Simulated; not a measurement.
# Is the response still linear at 0.35 V/Å? 1T-SnBrI 4 layers, AA

The dipole of a slab grows in proportion to a weak field along its normal. Does the weak-field slope carry to a strong field?

How it was computed: unnamed code, plane waves with PAW datasets (the program's set soft_2), PBE-D3(BJ); atoms held at their relaxed places, 18 Å of vacuum, dipole correction, cell area 16.71 Å², 12×12 k-points, smearing 0.05 eV. Without field the slab has a gap of 1.44 eV.

```tsv
run	field (V/Å)	dipole (e·Å)
run 1	−0.10	−0.29673
run 2	0.00	−0.10179
run 3	0.10	0.09335
run 4	0.35	?
```

Q: Estimate the withheld value from the rows shown.

A least-squares line through the 3 rows shown has slope 1.950400 and intercept −0.101723; no row lies more than 0.00007 e·Å off it. A perfect conductor with that slope would be 180.95 × 1.95040 / 16.71 = 21.12 Å thick. At 0.35 it gives 1.950400 × 0.35 + (−0.101723) = 0.58092 e·Å, beyond the rows fitted. Rounding and scatter of the rows alone allow about ±0.00023 e·Å there.

The run itself gives 0.60480 e·Å: a miss of +0.02388 e·Å. That is 3.5 % of the induced dipole, a departure from the straight line; meanwhile the gap has gone from 1.44 eV to 0.24 eV.

**Limits.** Ions are held, so this is the electronic response. Of the series that stay linear within 1 %, this collection keeps about one in seven, and it keeps all that bend. Spin-orbit coupling is left out, which changes the bands of elements this heavy.

Measured cost of this study's runs, whether or not they are used above (PBE-D3(BJ), SnIBr, 12 atoms, k-mesh 12×12×1, cutoff 420 eV), all on 4 threads of Arm Neoverse V1, shared host:

| run | runs | wall time |
| --- | --- | --- |
| cell relaxation | 1 | 21 min |
| SCF, bands and DOS | 2 | 2.5 min each |
| SCF and bands | 4 | 2.1 to 2.4 min each |
| relaxation of atoms | 2 | 2.2 to 2.3 min each |

[Logs are printed without paths, hosts, clocks, repeated set-up lines and the standing remarks that a program may print on its own settings, such as how far it seeks lower states.]
